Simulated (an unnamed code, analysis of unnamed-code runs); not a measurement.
# Migration in MgB2C2 (Pnnm): Be_i hop between interstitial places, charge +2, part 2 of 5

Wanted: path and barrier of a jump of Be in MgB2C2 (Pnnm) at charge +2. The case: Be_i hop between interstitial places, in a cell of 60 host atoms with 1 Be put in.

unnamed code; plane-wave PAW DFT, PBEsol; nudged elastic band between two relaxed defect structures at fixed charge in a uniform background.

So far: Starting point; Relaxation of the start point, charge +2.

### 3. Relaxation of the end point, charge +2

Level of this step: plane-wave PAW DFT, PBEsol; relaxation of all atoms of a defect supercell at fixed charge in a uniform background (unnamed code).

The end point is relaxed in the same cell and settings, so that the two energies compare. Atoms more than 3.2 Å from the middle of the hop start where the first relaxation left them, the nearer ones on or close to their ideal places, with small random displacements.

Input file qp2.end/input.yaml:

```yaml
crystal:
  lattice:
    - [4.61704896, 7.1710112, 0.0]
    - [-4.61704896, 7.1710112, 0.0]
    - [0.0, 0.0, 8.29768847]
  atoms:
    - { symbol: Mg, position: [-0.00244369, 0.49466665, 0.1668173] }
    - { symbol: Mg, position: [0.50041448, 0.00273825, 0.16717871] }
[... 3 atom lines left out ...]
    - { symbol: B, position: [0.80686491, 0.92274145, 0.16666667] }
[... 6 atom lines left out ...]
    - { symbol: C, position: [0.00257364, 0.21824658, 0.16666667] }
[... 1 atom line left out ...]
    - { symbol: C, position: [0.49742636, 0.28175342, 0.16666667] }
[... 7 atom lines left out ...]
    - { symbol: Mg, position: [0.0, 0.0, 0.33333333] }
[... 2 atom lines left out ...]
    - { symbol: B, position: [0.80686491, 0.92274145, 0.5] }
[... 3 atom lines left out ...]
    - { symbol: B, position: [0.92274145, 0.30686491, 0.33333333] }
[... 1 atom line left out ...]
    - { symbol: B, position: [0.57725855, 0.19313509, 0.33333333] }
    - { symbol: C, position: [0.00257364, 0.21824658, 0.5] }
[... 1 atom line left out ...]
    - { symbol: C, position: [0.49742636, 0.28175342, 0.5] }
[... 2 atom lines left out ...]
    - { symbol: C, position: [0.71824658, 0.00257364, 0.33333333] }
[... 1 atom line left out ...]
    - { symbol: C, position: [0.78175342, 0.49742636, 0.33333333] }
[... 20 atom lines left out ...]
    - { symbol: Be, position: [0.7698, 0.1846, 0.4989] }
total_charge: 2
basis:
  ecutwfc: 420
  xc_grid: 2
hamiltonian:
  xc: pbesol
kpoints:
  mp_grid: { grid: [1, 1, 1], shift: [0.25, 0.25, 0.25] }
scf:
  occupations: { method: fixed }
  max_iter: 120
output:
  forces: true
relax:
  f_tol: 0.02
  max_steps: 70
  random_displacement: { amplitude: 0.01, seed: 7669 }
```

Run with:

```sh
> dft run input.yaml --threads 4 --pin off --max-ram 7536MiB --backend cpu --events-out ev --progress --plain --runs-dir out
```

Numbers of over 12 decimals in the logs are rounded to 6 here.

What it wrote:

```text
[...]
Crystal: 61 atoms, lattice volume = 549.455 Å³
Basis set: ecut = 420 eV, 10723 PW (Γ), exchange–correlation on 120×120×120 points (8 copies of the dense FFT grid, shifted against one another)
Bands: 205, of which v1, the nominal top of the filled ones, is band 144 counted from 1 (143 counted from 0)
Symmetry: 1 space group operations
k-points: 1
[...]
SCF iter   1: F=—  HF=-32643.669735 eV  |F-HF|=—  |Δ(HF+E_count)|=         —  Δρ=1.43e-2  dr2=1.39e0  ethr=1.77e-3  ⟨swp⟩=5.0  Hψ=681  notcnv=0  defer=56
[...]
SCF iter   7: F=-32643.130159 eV  HF=-32643.130159 eV  |F-HF|=8.46e-8  |Δ(HF+E_count)|=   1.44e-6  Δρ=1.54e-5  dr2=1.82e-6  ethr=3.47e-9  ⟨swp⟩=4.0  Hψ=533  notcnv=0
SCF 1 converged in 7 iterations: F = -32643.130159 eV  dr2 = 1.82e-6
[...]
--- Relaxed structure (10 steps of the walk, 9 accepted, 0 SCFs on fresh bases) ---
  F+E_penalty+E_count = -32645.06174483 eV   max|allowed force component| = 2.182e-3 eV/Å
  atoms:
    - { symbol: Mg, position: [0.000395, 0.492683, 0.166043] }
    - { symbol: Mg, position: [0.501688, 0.003523, 0.164930] }
    [... 3 atoms left out ...]
    - { symbol: B, position: [0.815468, 0.922544, 0.166014] }
    [... 6 atoms left out ...]
    - { symbol: C, position: [-0.004119, 0.216093, 0.166443] }
    [... 1 atom left out ...]
    - { symbol: C, position: [0.502603, 0.282947, 0.165283] }
    [... 7 atoms left out ...]
    - { symbol: Mg, position: [0.030479, -0.025736, 0.328144] }
    [... 6 atoms left out ...]
    - { symbol: B, position: [0.910235, 0.302974, 0.329977] }
    [... 1 atom left out ...]
    - { symbol: B, position: [0.580894, 0.196757, 0.328862] }
    - { symbol: C, position: [-0.025290, 0.203801, 0.500483] }
    [... 1 atom left out ...]
    - { symbol: C, position: [0.513109, 0.287137, 0.499959] }
    [... 2 atoms left out ...]
    - { symbol: C, position: [0.729749, 0.008807, 0.335890] }
    [... 22 atoms left out ...]
    - { symbol: Be, position: [0.760998, 0.175025, 0.498382] }
[key lines of the parts left out:]
SCF converged after 5 iterations
Free energy (F): -32645.061745 eV
Fermi energy:    7.976441 eV
```

It took 66 s on 4 threads of Arm Neoverse N1, shared host; peak memory 0.86 GiB; 4.1 min of CPU time.

The steps of the relaxation:

| step | energy less that of the first step (eV) | largest force component (eV/Å) |
| --- | --- | --- |
| 1 | 0.0000 | 2.6245 |
| 2 | -1.4325 | 1.2748 |
| 3 | -1.8385 | 0.9235 |
| 4 | -1.8492 | 1.1687 |
| 5 | -1.9274 | 0.1469 |
| 6 | -1.9308 | 0.0345 |
| 7 | -1.9311 | 0.0300 |
| 8 | -1.9313 | 0.0312 |
| 9 | -1.9305 | 0.0644 |
| 10 | -1.9316 | 0.0022 |

Relaxation step 9 was tried and not accepted.

The atoms that moved most (Å, from the sites as typed, ahead of the random displacement):

| atom | dx | dy | dz | length |
| --- | --- | --- | --- | --- |
| C33 | -0.061 | -0.303 | 0.003 | 0.309 |
| Mg23 | 0.260 | 0.034 | -0.044 | 0.266 |
| Mg3 | -0.225 | -0.008 | 0.040 | 0.229 |
| Mg43 | 0.210 | 0.011 | 0.040 | 0.214 |
| C35 | 0.048 | 0.151 | -0.001 | 0.159 |
| Be61 | 0.004 | -0.132 | -0.005 | 0.132 |
| C38 | 0.025 | 0.127 | 0.020 | 0.131 |
| B30 | -0.039 | -0.117 | -0.029 | 0.127 |

Neighbours of Be61 at the end:

| atom | distance (Å) |
| --- | --- |
| C35 | 1.926 |
| C33 | 1.937 |
| B32 | 2.034 |
| B26 | 2.049 |
| B52 | 2.050 |
| C38 | 2.052 |
| C58 | 2.074 |
| B30 | 2.432 |
| B50 | 2.453 |

Read from the output:

```yaml
free_energy: -32645.0617 eV
r_m_s_move_of_the_farther_half_of_the_atoms: 0.06813 Å
largest_move_from_the_ideal_geometry_of_this_structure_a_common_shift_of_the_far_atoms_taken_out: 0.3186 Å
```

The relaxation gained 1.932 eV and ended with a largest force component of 0.0022 eV/Å. The end lies within 1 meV of the start.

[end of part 2 of 5]

[Logs are printed without paths, hosts, clocks, repeated set-up lines and the standing remarks that a program may print on its own settings, such as how far it seeks lower states.]

[Hosts, paths, dates, database ids (printed as entryN), source tags and the programs' standing remarks are cut or masked in the printed files.]
